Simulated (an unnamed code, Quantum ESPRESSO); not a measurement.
# Mode couplings of V (Im-3m) in a second program, part 2 of 5

Each step names its level of theory.

So far. Step 2 (Relaxation): The largest force is now zero by symmetry and the largest stress component 0.0066 GPa. Step 3 (Ground state with pw.x): With these potentials, mesh and smearing the cell is at 0.20 GPa. The relaxed cell has a = 2.996 Å (conventional setting).

## (4) Second program, linear response: Fermi–Dirac smearing of 0.1 eV

Level of this step: DFT PBE, scalar-relativistic, plane waves, GBRV ultrasoft pseudopotentials (Quantum ESPRESSO).

ph.x gives each mode's frequency and linewidth; λ of a mode follows from Gaussian double-delta sums over the k mesh, here at four widths.

The input, ph.in:

```
phonons and couplings
 &inputph
    prefix='x',
    outdir='./tmp',
    tr2_ph=1.0d-15,
    fildyn='x.dyn',
    fildvscf='dvscf',
    ldisp=.true.,
    nq1=3,
    nq2=3,
    nq3=3,
    electron_phonon='simple',
    el_ph_ngauss=0,
    el_ph_sigma=0.00734986,
    el_ph_nsigma=4,
    alpha_mix(1)=0.5,
    amass(1)=50.9415,
 /
```

On the command line:

```sh
$ OMP_NUM_THREADS=1 mpirun -n 4 ph.x -nk 4 -in ph.in > ph.x.log
```

The log of the run:

```text
[banner, memory and clock lines left out]
Program PHONON v.7.5

     ./tmp/x.save/

     IMPORTANT: XC functional enforced from input :
     Exchange-correlation= PBE
                           (   1   4   3   4   0   0   0)
     Any further DFT definition will be discarded
     Please, verify this is what you really want

     G-vector sticks info

     Check: negative core charge=   -0.000004

     negative rho (up, down):  8.904E-04 0.000E+00
     Reading collected, re-writing distributed wavefunctions in ./tmp/

     Dynamical matrices for ( 3, 3, 3)  uniform grid of q-points
     (   4 q-points):
       N         xq(1)         xq(2)         xq(3)
       1   0.000000000   0.000000000   0.000000000
       2   0.288675135   0.288675135   0.000000000
       3   0.577350269   0.288675135   0.288675135
       4  -0.000000000  -0.000000000   0.577350269

     Number and degeneracy of irreps per q-point
       N         xq(1)         xq(2)         xq(3)   N irreps
       1   0.000000000   0.000000000   0.000000000       1
        3
       2   0.288675135   0.288675135   0.000000000       3
     No degeneracy
       3   0.577350269   0.288675135   0.288675135       2
        1   2
       4  -0.000000000  -0.000000000   0.577350269       2
        1   2

     Saving dvscf to file. Distribute only q points, not irreducible representations.

     Calculation of q =    0.0000000   0.0000000   0.0000000

     phonons and couplings

     bravais-lattice index     =            0
     lattice parameter (alat)  =       4.9030  a.u.
     unit-cell volume          =      90.7322 (a.u.)^3
     number of atoms/cell      =            1
     number of atomic types    =            1
     kinetic-energy cut-off    =      45.0000  Ry
     charge density cut-off    =     360.0000  Ry
     convergence threshold     =      1.0E-15
     beta                      =       0.5000
     number of iterations used =            4
     Exchange-correlation= PBE
                           (   1   4   3   4   0   0   0)

     celldm(1)=    4.90299  celldm(2)=    0.00000  celldm(3)=    0.00000
     celldm(4)=    0.00000  celldm(5)=    0.00000  celldm(6)=    0.00000

     crystal axes: (cart. coord. in units of alat)
               a(1) = ( -0.5774  0.5774  0.5774 )
               a(2) = (  0.5774 -0.5774  0.5774 )
               a(3) = (  0.5774  0.5774 -0.5774 )

     reciprocal axes: (cart. coord. in units 2 pi/alat)
               b(1) = ( -0.0000  0.8660  0.8660 )
               b(2) = (  0.8660 -0.0000  0.8660 )
               b(3) = (  0.8660  0.8660  0.0000 )

     Atoms inside the unit cell:

     Cartesian axes

     site n.  atom      mass           positions (alat units)
        1  V      50.9415   tau(    1) = (    0.00000    0.00000    0.00000  )

     Computing dynamical matrix for
                    q = (   0.0000000   0.0000000   0.0000000 )

     49 Sym.Ops. (with q -> -q+G )

     G cutoff =  219.2124  (  10473 G-vectors)     FFT grid: ( 30, 30, 30)
     G cutoff =  109.6062  (   3781 G-vectors)  smooth grid: ( 24, 24, 24)

     number of k points=   120  Fermi-Dirac smearing, width (Ry)=  0.0073

     PseudoPot. # 1 for V  read from file:
     ./pseudo/V.upf
     Pseudo is Ultrasoft + core correction, Zval = 13.0
     Using radial grid of  853 points,  6 beta functions with:
                l(1) =   0
                l(2) =   0
                l(3) =   1
                l(4) =   1
                l(5) =   2
                l(6) =   2
     Q(r) pseudized with  8 coefficients,  rinner =    1.100   1.100   1.100
                                                       1.100   1.100

     Mode symmetry, O_h (m-3m)  point group:

     Atomic displacements:
     There are    1 irreducible representations

     Representation     1      3 modes -  To be done

     Alpha used in Ewald sum =   2.8000

     negative rho (up, down):  8.904E-04 0.000E+00

     Representation #   1 modes #   1   2   3

     Self-consistent Calculation

     Pert. #  1: Fermi energy shift (Ry) =    -1.3948E-25     2.5077E-37
     Pert. #  2: Fermi energy shift (Ry) =     1.2925E-26    -6.2693E-38
     Pert. #  3: Fermi energy shift (Ry) =     3.8639E-26    -5.4856E-38

      thresh= 1.000E-02 alpha_mix =  0.500 |ddv_scf|^2 =  9.776E-06

     Pert. #  1: Fermi energy shift (Ry) =    -3.9043E-27     9.7958E-40
     Pert. #  2: Fermi energy shift (Ry) =    -8.0779E-27     0.0000E+00
     Pert. #  3: Fermi energy shift (Ry) =    -1.2058E-26    -2.4489E-40

      thresh= 3.127E-04 alpha_mix =  0.500 |ddv_scf|^2 =  3.084E-07

     Pert. #  1: Fermi energy shift (Ry) =     1.4810E-27     4.8979E-40
     Pert. #  2: Fermi energy shift (Ry) =    -2.5580E-27     2.4489E-40
     Pert. #  3: Fermi energy shift (Ry) =     4.0179E-27     1.8367E-40

      thresh= 5.553E-05 alpha_mix =  0.500 |ddv_scf|^2 =  5.879E-09

     Pert. #  1: Fermi energy shift (Ry) =     4.9141E-27     0.0000E+00
     Pert. #  2: Fermi energy shift (Ry) =    -2.9619E-27     7.6530E-41
     Pert. #  3: Fermi energy shift (Ry) =     6.2983E-27     1.5306E-41

      thresh= 7.668E-06 alpha_mix =  0.500 |ddv_scf|^2 =  2.654E-11

     Pert. #  1: Fermi energy shift (Ry) =    -1.3547E-26    -7.7725E-42
     Pert. #  2: Fermi energy shift (Ry) =     6.8662E-27    -4.0656E-42
     Pert. #  3: Fermi energy shift (Ry) =    -1.8933E-29    -1.7937E-42

      thresh= 5.152E-07 alpha_mix =  0.500 |ddv_scf|^2 =  1.183E-12

     Pert. #  1: Fermi energy shift (Ry) =    -6.7316E-27     5.7397E-42
     Pert. #  2: Fermi energy shift (Ry) =     3.7697E-27     1.6741E-42
     Pert. #  3: Fermi energy shift (Ry) =    -2.6422E-27    -2.5859E-42

      thresh= 1.088E-07 alpha_mix =  0.500 |ddv_scf|^2 =  2.058E-15

     Pert. #  1: Fermi energy shift (Ry) =     7.2701E-27     2.6307E-42
     Pert. #  2: Fermi energy shift (Ry) =     4.4429E-27    -1.6741E-42
     Pert. #  3: Fermi energy shift (Ry) =     9.4222E-27     1.3154E-42

      thresh= 4.536E-09 alpha_mix =  0.500 |ddv_scf|^2 =  1.136E-17

     End of self-consistent calculation

     Convergence has been achieved

     Number of q in the star =    1
     List of q in the star:
          1   0.000000000   0.000000000   0.000000000

     Diagonalizing the dynamical matrix

     q = (    0.000000000   0.000000000   0.000000000 )

 **************************************************************************
     freq (    1) =       0.129287 [THz] =       4.312542 [cm-1]
     freq (    2) =       0.129287 [THz] =       4.312542 [cm-1]
     freq (    3) =       0.129287 [THz] =       4.312542 [cm-1]
 **************************************************************************

     Mode symmetry, O_h (m-3m)  point group:

[...]
lattice parameter (alat)  =       4.9030  a.u.
     unit-cell volume          =      90.7322 (a.u.)^3
     number of atoms/cell      =            1
     number of atomic types    =            1
     number of electrons       =        13.00
     number of Kohn-Sham states=           14
     kinetic-energy cutoff     =      45.0000  Ry
     charge density cutoff     =     360.0000  Ry
     Exchange-correlation= PBE
                           (   1   4   3   4   0   0   0)

     celldm(1)=   4.902992  celldm(2)=   0.000000  celldm(3)=   0.000000
     celldm(4)=   0.000000  celldm(5)=   0.000000  celldm(6)=   0.000000

     crystal axes: (cart. coord. in units of alat)
               a(1) = (  -0.577350   0.577350   0.577350 )
               a(2) = (   0.577350  -0.577350   0.577350 )
               a(3) = (   0.577350   0.577350  -0.577350 )

     reciprocal axes: (cart. coord. in units 2 pi/alat)
               b(1) = ( -0.000000  0.866025  0.866025 )
               b(2) = (  0.866025 -0.000000  0.866025 )
               b(3) = (  0.866025  0.866025  0.000000 )

     PseudoPot. # 1 for V  read from file:
     ./pseudo/V.upf
     Pseudo is Ultrasoft + core correction, Zval = 13.0
     Using radial grid of  853 points,  6 beta functions with:
[...]
l(5) =   2
                l(6) =   2
     Q(r) pseudized with  8 coefficients,  rinner =    1.100   1.100   1.100
                                                       1.100   1.100

     atomic species   valence    mass     pseudopotential
     V                13.00    50.94150     V ( 1.00)

     48 Sym. Ops., with inversion, found

   Cartesian axes

     site n.     atom                  positions (alat units)
         1        V      tau(   1) = (   0.0000000   0.0000000   0.0000000  )

     number of k points=  1080  Fermi-Dirac smearing, width (Ry)=  0.0073

     Number of k-points >= 100: set verbosity='high' to print them.

     Dense  grid:    10473 G-vectors     FFT dimensions: (  30,  30,  30)

     Smooth grid:     3781 G-vectors     FFT dimensions: (  24,  24,  24)

     Check: negative core charge=   -0.000004

     The potential is recalculated from file :
     ./tmp/_ph0/x.q_4/x.save/charge-density

     negative rho (up, down):  8.904E-04 0.000E+00
     Starting wfcs are   10 atomic +    4 random wfcs

     Band Structure Calculation
     Davidson diagonalization with overlap

     ethr =  7.69E-11,  avg # of iterations = 12.3

     End of band structure calculation

     Number of k-points >= 100: set verbosity='high' to print the bands.

     the Fermi energy is    16.6566 ev

     Writing config to output data dir ./tmp/_ph0/x.q_4/x.save/ :
     XML data file

     phonons and couplings

     bravais-lattice index     =            0
     lattice parameter (alat)  =       4.9030  a.u.
     unit-cell volume          =      90.7322 (a.u.)^3
     number of atoms/cell      =            1
     number of atomic types    =            1
     kinetic-energy cut-off    =      45.0000  Ry
     charge density cut-off    =     360.0000  Ry
     convergence threshold     =      1.0E-15
     beta                      =       0.5000
     number of iterations used =            4
     Exchange-correlation= PBE
                           (   1   4   3   4   0   0   0)

     celldm(1)=    4.90299  celldm(2)=    0.00000  celldm(3)=    0.00000
     celldm(4)=    0.00000  celldm(5)=    0.00000  celldm(6)=    0.00000

     crystal axes: (cart. coord. in units of alat)
               a(1) = ( -0.5774  0.5774  0.5774 )
               a(2) = (  0.5774 -0.5774  0.5774 )
               a(3) = (  0.5774  0.5774 -0.5774 )

     reciprocal axes: (cart. coord. in units 2 pi/alat)
               b(1) = ( -0.0000  0.8660  0.8660 )
               b(2) = (  0.8660 -0.0000  0.8660 )
               b(3) = (  0.8660  0.8660  0.0000 )

     Atoms inside the unit cell:

     Cartesian axes

     site n.  atom      mass           positions (alat units)
        1  V      50.9415   tau(    1) = (    0.00000    0.00000    0.00000  )

     Computing dynamical matrix for
                    q = (  -0.0000000  -0.0000000   0.5773503 )

      8 Sym.Ops. (no q -> -q+G )

     G cutoff =  219.2124  (  10473 G-vectors)     FFT grid: ( 30, 30, 30)
     G cutoff =  109.6062  (   3781 G-vectors)  smooth grid: ( 24, 24, 24)

     number of k points=  1080  Fermi-Dirac smearing, width (Ry)=  0.0073

     PseudoPot. # 1 for V  read from file:
     ./pseudo/V.upf
     Pseudo is Ultrasoft + core correction, Zval = 13.0
     Using radial grid of  853 points,  6 beta functions with:
                l(1) =   0
                l(2) =   0
                l(3) =   1
                l(4) =   1
                l(5) =   2
                l(6) =   2
     Q(r) pseudized with  8 coefficients,  rinner =    1.100   1.100   1.100
                                                       1.100   1.100

     Mode symmetry, C_4v (4mm)  point group:

     Atomic displacements:
     There are    2 irreducible representations

     Representation     1      1 modes -  To be done

     Representation     2      2 modes -  To be done

     Alpha used in Ewald sum =   2.8000

     negative rho (up, down):  8.904E-04 0.000E+00

     Representation #   1 mode #   1

     Self-consistent Calculation

[...]
End of self-consistent calculation

     Convergence has been achieved

     Representation #   2 modes #   2   3

     Self-consistent Calculation

      thresh= 1.000E-02 alpha_mix =  0.500 |ddv_scf|^2 =  5.516E-05

      thresh= 7.427E-04 alpha_mix =  0.500 |ddv_scf|^2 =  2.315E-07

      thresh= 4.812E-05 alpha_mix =  0.500 |ddv_scf|^2 =  1.943E-08

      thresh= 1.394E-05 alpha_mix =  0.500 |ddv_scf|^2 =  6.919E-10

      thresh= 2.630E-06 alpha_mix =  0.500 |ddv_scf|^2 =  5.742E-12

      thresh= 2.396E-07 alpha_mix =  0.500 |ddv_scf|^2 =  1.585E-13

      thresh= 3.981E-08 alpha_mix =  0.500 |ddv_scf|^2 =  1.857E-14

      thresh= 1.363E-08 alpha_mix =  0.500 |ddv_scf|^2 =  7.719E-17

     End of self-consistent calculation

     Convergence has been achieved

     Number of q in the star =    6
     List of q in the star:
          1   0.000000000   0.000000000   0.577350269
          2   0.577350269  -0.000000000   0.000000000
          3  -0.577350269   0.000000000  -0.000000000
          4  -0.000000000   0.577350269  -0.000000000
          5   0.000000000  -0.577350269   0.000000000
          6  -0.000000000  -0.000000000  -0.577350269

     Diagonalizing the dynamical matrix

     q = (   -0.000000000  -0.000000000   0.577350269 )

 **************************************************************************
     freq (    1) =       6.842615 [THz] =     228.245079 [cm-1]
     freq (    2) =       6.842615 [THz] =     228.245079 [cm-1]
     freq (    3) =       7.142850 [THz] =     238.259829 [cm-1]
 **************************************************************************

     Mode symmetry, C_4v (4mm)  point group:

     freq (   1-   2) =        228.2  [cm-1]   --> E    G_5 D_5
     freq (   3-   3) =        238.3  [cm-1]   --> A_1  G_1 D_1

     Gaussian Broadening:   0.007 Ry, ngauss=   0
     DOS =  9.434398 states/spin/Ry/Unit Cell at Ef= 16.639973 eV
     double delta at Ef =226.283457
[...]
Gaussian Broadening:   0.015 Ry, ngauss=   0
     DOS = 11.411538 states/spin/Ry/Unit Cell at Ef= 16.650883 eV
     double delta at Ef =268.240094
[...]
lambda(    2)=  0.2618   gamma=  133.56 GHz
     lambda(    3)=  0.4295   gamma=  238.79 GHz

     Gaussian Broadening:   0.022 Ry, ngauss=   0
     DOS = 11.537802 states/spin/Ry/Unit Cell at Ef= 16.662174 eV
     double delta at Ef =259.307433
     lambda(    1)=  0.2448   gamma=  126.28 GHz
     lambda(    2)=  0.2448   gamma=  126.28 GHz
     lambda(    3)=  0.4051   gamma=  227.74 GHz

     Gaussian Broadening:   0.029 Ry, ngauss=   0
     DOS = 11.098615 states/spin/Ry/Unit Cell at Ef= 16.677243 eV
     double delta at Ef =234.880790
     lambda(    1)=  0.2273   gamma=  112.80 GHz
     lambda(    2)=  0.2273   gamma=  112.80 GHz
     lambda(    3)=  0.3818   gamma=  206.48 GHz
```

This step gave:

- highest frequency, solved or plainly interpolated: 238.3 cm⁻¹
- omega log against width: 24.35, 23.86, 23.71, 23.61 meV, at widths 0.1 to 0.4 eV

As ph.x prints them, no sum rule imposed; at the zone centre the sum is no linewidth. Double-delta sums:

| q1 | q2 | q3 | star | mode | omega (meV) | lambda_q, sigma 0.1 eV | lambda_q, sigma 0.2 eV | lambda_q, sigma 0.3 eV | lambda_q, sigma 0.4 eV | half width at sigma 0.2 (meV) |
| --- | --- | --- | --- | --- | --- | --- | --- | --- | --- | --- |
| 0 | 0 | 0 | 1 | 1 | 0.5347 | 0 | 0 | 0 | 0 | 0 |
| 0 | 0 | 0 | 1 | 2 | 0.5347 | 0 | 0 | 0 | 0 | 0 |
| 0 | 0 | 0 | 1 | 3 | 0.5347 | 0 | 0 | 0 | 0 | 0 |
| 0 | 0 | 0.3333 | 12 | 1 | 19.05 | 0.1707 | 0.2407 | 0.2435 | 0.2417 | 0.2302 |
| 0 | 0 | 0.3333 | 12 | 2 | 20.36 | 0.063 | 0.1093 | 0.1353 | 0.1522 | 0.1193 |
| 0 | 0 | 0.3333 | 12 | 3 | 24.5 | 0.5609 | 0.5912 | 0.5617 | 0.508 | 0.9348 |
| 0 | 0.3333 | 0.3333 | 8 | 1 | 20.12 | 0.2267 | 0.4897 | 0.5102 | 0.4972 | 0.5223 |
| 0 | 0.3333 | 0.3333 | 8 | 2 | 24.85 | 0.2368 | 0.3863 | 0.3768 | 0.3589 | 0.6287 |
| 0 | 0.3333 | 0.3333 | 8 | 3 | 24.85 | 0.2368 | 0.3863 | 0.3768 | 0.3589 | 0.6287 |
| 0.3333 | 0.3333 | -0.3333 | 6 | 1 | 28.3 | 0.1925 | 0.2618 | 0.2448 | 0.2273 | 0.5524 |
| 0.3333 | 0.3333 | -0.3333 | 6 | 2 | 28.3 | 0.1925 | 0.2618 | 0.2448 | 0.2273 | 0.5524 |
| 0.3333 | 0.3333 | -0.3333 | 6 | 3 | 29.54 | 0.4505 | 0.4295 | 0.4051 | 0.3818 | 0.9876 |

Mean over the q mesh without its centre; few wavevectors enter, so none of the widths can be taken as converged. Table of coupling constant λ, lambda by Gaussian width:

| Gaussian width (eV) | coupling constant λ, lambda |
| --- | --- |
| 0.100 | 0.775 |
| 0.200 | 1.04 |
| 0.300 | 1.03 |
| 0.400 | 0.983 |

λ runs from 0.775 at 0.1 eV to 0.983 at 0.4 eV.

[end of part 2 of 5]

[Logs are printed without paths, hosts, clocks, repeated set-up lines and the standing remarks that a program may print on its own settings, such as how far it seeks lower states.]

[Hosts, paths, dates, database ids (printed as entryN), source tags and the programs' standing remarks are cut or masked in the printed files.]
